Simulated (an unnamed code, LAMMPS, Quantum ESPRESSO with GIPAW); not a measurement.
# Si8Al2CaMgO9N8: predicting 15N, 17O and 27Al parameters site by site

The model is a silicon aluminium oxynitride glass of 29 atoms, Si8Al2CaMgO9N8, relaxed by DFT.

```
Si Al Ca Mg O N
1.0
     7.37585   -0.02931    0.33783
    -0.02931    6.96761    0.05444
     0.33783    0.05444    7.12365
Si Al Ca Mg O N
8 2 1 1 9 8
Direct
  0.20319 0.91736 0.03215
  0.81084 0.59928 0.35969
  0.17489 0.22278 0.73097
  0.49467 0.88968 0.37994
  0.08554 0.91442 0.44808
  0.93887 0.59185 0.94156
  0.55834 0.63638 0.05942
  0.50243 0.17453 0.00297
  0.75918 0.91727 0.73545
  0.83651 0.28827 0.68806
  0.31700 0.62444 0.71295
  0.51275 0.31251 0.37944
  0.37374 0.75673 0.01941
  0.60887 0.93086 0.55976
  0.93771 0.53683 0.16907
  0.07357 0.96941 0.22184
  0.75011 0.40475 0.48764
  0.33182 0.32948 0.58881
  0.07434 0.78547 0.90052
  0.91848 0.74419 0.49364
  0.48556 0.41150 0.06068
  0.28733 0.11450 0.90908
  0.73063 0.68174 0.88490
  0.60886 0.67981 0.28528
  0.68907 0.14494 0.85339
  0.49769 0.07519 0.22271
  0.02615 0.41466 0.79954
  0.28523 0.81714 0.47108
  0.00902 0.08319 0.61822
```

Atoms are numbered through the whole cell, in this order.

```csv
atom,surroundings,further,mean bond (Å),bridge angle (°)
Al9,Al[4],"N3O; next 1 Al, 6 Si (an anion bridges three) (a shared edge)",1.953,165
Al10,Al[4],"N3O; next 1 Al, 5 Si (an anion bridges three) (a shared edge)",1.867,134
O13,bridging Si-O-Si,near 1 Ca,1.670,163
O14,bridging Al-O-Si,-,1.689,165
O15,bridging Si-O-Si,-,1.652,134
O16,bridging Si-O-Si,-,1.647,132
O17,bridging Al-O-Si,near 1 Mg,1.730,134
O18,non-bridging Si-O,"near 1 Ca, 1 Mg",1.634,-
O19,bridging Si-O-Si,near 1 Ca,1.678,135
O20,bridging Si-O-Si,-,1.680,134
O21,bridging Si-O-Si,near 1 Mg,1.681,154
N22,N on 3 (SiSiSi),-,1.758,-
N23,N on 3 (AlSiSi),-,1.802,-
N24,N on 3 (SiSiSi),-,1.748,-
N25,N on 3 (AlAlSi),-,1.784,-
N26,bridging Si-N-Si,near 1 Mg,1.699,154
N27,N on 3 (AlSiSi),near 1 Ca,1.792,-
N28,bridging Si-N-Si,near 1 Ca,1.670,130
N29,N on 4 (AlAlSiSi),-,1.947,-
```

**Question.** What NMR parameters does DFT with PBE give for these sites (GIPAW shieldings, PAW field gradients)?

σ_iso holds no macroscopic shape term. C_Q is for 14N, 17O and 27Al.

```csv
atom,σ_iso (ppm),span (ppm),C_Q (MHz),η_Q
Al9,499.4,80.3,13.80,0.29
Al10,474.9,102.4,10.91,0.87
O13,145.8,35.1,-6.34,0.35
O14,138.8,51.2,-4.44,0.66
O15,168.0,47.8,-5.60,0.16
O16,164.3,72.7,-5.79,0.38
O17,192.6,68.2,-3.80,0.84
O18,135.2,84.3,-3.91,0.54
O19,137.2,33.1,-5.24,0.33
O20,152.8,55.9,-5.28,0.63
O21,144.5,67.7,-5.28,0.32
N22,143.2,20.5,-2.72,0.31
N23,148.7,20.3,-1.94,0.15
N24,137.9,19.1,-1.78,0.40
N25,138.6,41.9,-1.85,0.36
N26,135.6,32.7,1.83,0.71
N27,130.6,27.8,1.81,0.98
N28,82.3,109.2,1.55,0.54
N29,125.6,29.5,-1.65,0.69
```

Non-bridging oxygens have smaller couplings than bridging ones (mean P_Q 4.1 against 5.4 MHz), as their bonds to the modifiers are more ionic. Al-O-Si bridges have a mean P_Q of 4.5 MHz and Si-O-Si bridges 5.7 MHz, the drop that parts them in ¹⁷O MQMAS. Over the 6 sites of class bridging Si-O-Si, σ_iso falls with the mean bond length, by 6.8 ppm for each 0.01 Å (correlation -0.84; few points, so a rough guide). A cell this small, quenched at 20 K/ps, samples local units but gives no reliable shares of them. Strain and the lack of motion tend to raise the couplings of tetrahedral and modifier sites above measured ones. In tests on four oxide crystals this set-up gave field gradients 4 to 9 % above those of a second PAW code at oxygen, and 6 % below at Al in corundum. Semilocal functionals place the empty d states of Ca too low, which deshields neighbouring O and F too much. The k mesh (2×2×2, shifted) is coarse and was not converged for this cell.

Simulated data, not a measurement (program: the unnamed code and Quantum ESPRESSO with GIPAW).

Measured cost of this study's runs, whether or not they are used above (PBE, CaMgAl2Si8N8O9, 29 atoms, k-mesh 2×2×2), on shared hosts:

| program | run | cutoff | hardware | wall time |
| --- | --- | --- | --- | --- |
| unnamed code | SCF and fields at the nuclei | 420 eV | 4 threads of Arm Neoverse V1 | 10 s |

Each time is that of one step. Some steps read the files of earlier runs, which need not all be listed here.

[Logs are printed without paths, hosts, clocks, repeated set-up lines and the standing remarks that a program may print on its own settings, such as how far it seeks lower states.]

[Hosts, paths, dates, database ids (printed as entryN), source tags and the programs' standing remarks are cut or masked in the printed files.]

[Where a shifted k mesh is named, it is that of the shielding runs; field gradients and relaxations by the unnamed code can have run on the unshifted mesh.]

[This study's Quantum ESPRESSO runs used a patched development version (8.0dev).]
